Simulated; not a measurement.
## ScB3 (built on the sites of a database entry of ScGa3): phonon inputs changed

Aim: a phonon run on ScB3 (built on the sites of a database entry of ScGa3) at the usual settings, then tests of other inputs against it.

Main program and level: unnamed code; DFT LDA, scalar-relativistic, plane waves, norm-conserving pseudopotentials.

Most raw output is cut from this account.

The structure was built from a prototype and need not be the compound's stable phase.

**1. The starting structure**

The structure is cubic, space group Pm-3m (No. 221). The conventional cell has a = 3.264 Å, b = 3.264 Å, c = 3.264 Å, α = 90.00°, β = 90.00°, γ = 90.00°. Sc has 12 B at 2.31 Å nearest. Nearest to B lie 4 Sc at 2.31 Å and 8 B at 2.31 Å. Farther neighbours are not listed.

**2. Zone-centre response**

The cell comes from relaxations at this level that are not shown. The zone centre comes first: it holds the modes that light can see, as far as symmetry allows. No field response is asked, since the mesh shows no gap.

Input file input.yaml:

```yaml
crystal:
  lattice:
    - [3.264037933, 0.0, 0.0]
    - [0.0, 3.264037933, 0.0]
    - [0.0, 0.0, 3.264037933]
  atoms:
    - { symbol: Sc, position: [0.0, 0.0, 0.0] }
    - { symbol: B, position: [0.0, 0.5, 0.5] }
    - { symbol: B, position: [0.5, 0.0, 0.5] }
    - { symbol: B, position: [0.5, 0.5, 0.0] }
kpoints:
  mp_grid: { grid: [12, 12, 12] }
hamiltonian:
  xc: lda
  pseudopotentials: { kind: nc }
scf:
  occupations: { method: methfessel_paxton, width: 0.15 }
output:
  eigenvalues: true
phonons:
  method: dfpt
```

Command:

```bash
$ dft run input.yaml --threads 4 --pin off --max-ram 7168MiB --backend cpu --events-out ev --progress --plain --runs-dir out
```

It took 51 s on 4 threads of Arm Neoverse V1, shared host; peak memory 1.8 GiB.

Numbers from this step:

| Property | Result |
| --- | --- |
| volume per atom | 8.694 Å³ |
| gap on the k-mesh | 0 eV |
| sum-rule residual before enforcement | 3.52e-5 eV/Å² |
| point group | m-3m |
| highest optical mode at the zone centre (no LO-TO term) | 644.0 cm⁻¹ |
| lowest optical zone-centre mode | -404.2 cm⁻¹ |

Patterns of degenerate modes are one choice out of their space. Modes at Γ, with each element's share of the kinetic energy (negative means imaginary):

```csv
mode,frequency (cm⁻¹),symmetry,Sc %,B %
1,-404.2,T1u,3,97
2,-404.2,T1u,3,97
3,-404.2,T1u,3,97
4,0.0,acoustic,58,42
5,0.0,acoustic,58,42
6,0.0,acoustic,58,42
7,399.4,T2u,0,100
8,399.4,T2u,0,100
9,399.4,T2u,0,100
10,644.0,T1u,39,61
11,644.0,T1u,39,61
12,644.0,T1u,39,61
```

Displacements in mode 1 (-404.2 cm⁻¹), the largest set to 1:
```
Sc1  0.00  0.00 -0.10
B2   0.00  0.00 -0.30
B3   0.00  0.01 -0.30
B4   0.00  0.00  1.00
```

Displacements in mode 10 (644.0 cm⁻¹), the largest set to 1:
```
Sc1  0.57  0.00  0.00
B2  -0.36  0.00  0.00
B3  -1.00  0.00  0.00
B4  -1.00  0.00  0.00
```

Before it was imposed, the acoustic sum rule was missed by 3.5e-5 eV/Å². Small misses are needed for a sound result but don't prove that mesh and cutoff are converged. The lowest optical mode is imaginary, 404.2i cm⁻¹, so the energy falls along it.

**3. Response at finite wavevector**

Stability and thermal properties need the whole zone. Linear response on a 4×4×4 q mesh gives force constants as far as a supercell of that size would.

Changes to input.yaml since step 2:

```diff
@@ -21 +21,8 @@
   method: dfpt
+  qmesh: [4, 4, 4]
+  temperatures: { t_max: 1000, t_step: 50 }
+  qpath:
+    path:
+      - [[0.0, 0.0, 0.0], [0.0, 0.5, 0.0], [0.5, 0.5, 0.0], [0.0, 0.0, 0.0], [0.5, 0.5, 0.5], [0.0, 0.5, 0.0]]
+      - [[0.5, 0.5, 0.5], [0.5, 0.5, 0.0]]
+    npoints: 10
```

It took 21 min on 4 threads; peak memory 4.5 GiB.

Numbers from this step:

```yaml
sum_rule_residual_before_enforcement: 4.67e-5 eV/Å²
lowest_frequency_on_the_path: -529.3 cm⁻¹
highest_frequency_on_the_path_or_at_a_solved_wavevector: 644.7 cm⁻¹
lowest_mode_on_the_q_mesh_acoustic_modes_at_gamma_apart: -529.3 cm⁻¹
```

Frequencies (cm⁻¹) solved at each irreducible wavevector; negative means imaginary. Frequencies by wavevector, by row:

```csv
q in reciprocal lattice units,star,mode 1,mode 2,mode 3,mode 4,mode 10,mode 11,mode 12
0 0 0,1,-404.2,-404.2,-404.2,0,644,644,644
0 0 0.25,6,-361.7,-361.7,-328.1,142.1,617.6,617.6,621.9
0 0 -0.5,3,-266.4,-266.4,-154.6,212.4,543.1,577,577
0 0.25 0.25,12,-361.2,-339.1,-252.7,216.9,535.9,592.1,633.4
0 0.25 -0.5,12,-326.5,-312.3,-101.3,286.5,561.5,565.2,612.6
0 -0.5 -0.5,3,-436.1,-270.8,122.9,320.6,591.9,619.7,619.7
0.25 0.25 0.25,8,-412.4,-258.8,-258.8,210.3,569.7,622.8,622.8
0.25 0.25 -0.5,12,-426,-253.3,-230.8,188.2,574.9,605.4,608.3
0.25 -0.5 -0.5,6,-477.8,-284.8,-166.1,176.4,615.7,621.7,621.7
-0.5 -0.5 -0.5,1,-529.3,-290.5,-290.5,52.5,634.3,634.3,634.3
```

Symmetry leaves 10 wavevectors to solve. The lowest mode among them, the acoustic zeros apart, lies at q = (-0.5, -0.5, -0.5) and is imaginary, 529.3i cm⁻¹, so the energy falls along it.

**4. Test: Anderson mixing at beta 1.5**

The change under test: Anderson mixing at beta 1.5. Strong mixing can keep the SCF from settling. Against the base run the input also has no q mesh and a cap on SCF iterations.

input.yaml, the sections that differ from step 3:

```yaml
scf:
  occupations: { method: methfessel_paxton, width: 0.15 }
  max_iter: 100
  mixing: { algorithm: anderson, beta: 1.5, ndim: 1, preconditioner: none }
phonons:
  method: dfpt
# crystal, kpoints, hamiltonian, output: as in step 3
```

Elapsed: 0.02 s, on 4 threads; peak memory 0.032 GiB.

The input was rejected at the start.

The program's message: “Error: invalid value for `scf.mixing.beta`: must be finite and in (0, 1]; got 1.5”

The fault put into the input: mixing far too strong.

**5. Test: response accuracy high**

The change under test: response accuracy high. The key sets when the response loops end. Against the base run the input also has a 2×2×2 q mesh.

input.yaml, the sections that differ from step 4:

```yaml
scf:
  occupations: { method: methfessel_paxton, width: 0.15 }
phonons:
  method: dfpt
  qmesh: [2, 2, 2]
  temperatures: { t_max: 1000, t_step: 50 }
  qpath:
    path:
      - [[0.0, 0.0, 0.0], [0.0, 0.5, 0.0], [0.5, 0.5, 0.0], [0.0, 0.0, 0.0], [0.5, 0.5, 0.5], [0.0, 0.5, 0.0]]
      - [[0.5, 0.5, 0.5], [0.5, 0.5, 0.0]]
    npoints: 10
  response_accuracy: high
# crystal, kpoints, hamiltonian, output: as in step 4
```

Run time: 3.6 min. Hardware: 4 threads; peak memory 1.5 GiB.

Numbers from this step:

```yaml
sum_rule_residual_before_enforcement: 4.60e-5 eV/Å²
highest_frequency_on_the_path_or_at_a_solved_wavevector: 644 cm⁻¹
```

Frequencies (cm⁻¹) solved at each irreducible wavevector; negative means imaginary. Frequencies by wavevector, by row:

```csv
q in reciprocal lattice units,star,mode 1,mode 2,mode 3,mode 4,mode 10,mode 11,mode 12
0 0 0,1,-404.2,-404.2,-404.2,0,644,644,644
0 0 -0.5,3,-266.4,-266.4,-154.6,212.4,543.1,577,577
0 -0.5 -0.5,3,-436.1,-270.8,122.9,320.6,591.9,619.7,619.7
-0.5 -0.5 -0.5,1,-529.3,-290.5,-290.5,52.5,634.3,634.3,634.3
```

Patterns of degenerate modes are one choice out of their space. The modes at Γ (shares of kinetic energy by element, %) (negative means imaginary):

(Unchanged from step 2.)

With response accuracy high the modes at Γ move by less than 0.1 cm⁻¹.

**6. Test: a typed displacement of 0.002 Å**

The change under test: a typed displacement of 0.002 Å. A short step drowns in force noise and a long one picks up anharmonic terms. Against the base run the input also has finite displacements, to which this key belongs, in place of linear response, in the unit cell.

input.yaml, the sections that differ from step 5:

```yaml
phonons:
  method: fd
  supercell: [1, 1, 1]
  amplitude: 0.002
# crystal, kpoints, hamiltonian, scf, output: as in step 5
```

Elapsed: 34 s, on 4 threads; peak memory 0.99 GiB; 2.2 min of CPU time.

This step gave:

```yaml
sum_rule_residual_before_enforcement: 0.001068 eV/Å²
```

Patterns of degenerate modes are one choice out of their space. Modes at Γ, with each element's share of the kinetic energy (negative means imaginary):

(Unchanged from step 2.)

With finite displacements and a typed displacement of 0.002 Å in place of linear response, the modes at Γ move by less than 0.1 cm⁻¹.

**7. Outcome**

```json
{"highest optical mode at the zone centre (no LO-TO term), base": "644 cm⁻¹", "lowest optical zone-centre mode, base": "-404 cm⁻¹", "highest optical mode at the zone centre (no LO-TO term), response accuracy high": "644 cm⁻¹", "lowest optical zone-centre mode, response accuracy high": "-404 cm⁻¹", "highest optical mode at the zone centre (no LO-TO term), a typed displacement of 0.002 Å": "644 cm⁻¹", "lowest optical zone-centre mode, a typed displacement of 0.002 Å": "-404 cm⁻¹"}
```

**Reading.** With Anderson mixing at beta 1.5 the run was refused at the start: mixing far too strong. With response accuracy high the modes at Γ move by less than 0.1 cm⁻¹. With finite displacements and a typed displacement of 0.002 Å in place of linear response, the modes at Γ move by less than 0.1 cm⁻¹. The base run itself has imaginary modes: it ran to its end, but the structure is not a minimum. With no gap, or one that is small against the smearing, the frequencies hang on the k mesh and the smearing, most of all near Kohn anomalies. The starting cell was built on a prototype and not taken from a measurement, so the phase need not exist. These are harmonic frequencies at zero temperature: anharmonic shifts, linewidths and thermal expansion are left out.

[Logs are printed without paths, hosts, clocks, repeated set-up lines and the standing remarks that a program may print on its own settings, such as how far it seeks lower states.]

[Hosts, paths, dates, database ids (printed as entryN), source tags and the programs' standing remarks are cut or masked in the printed files.]
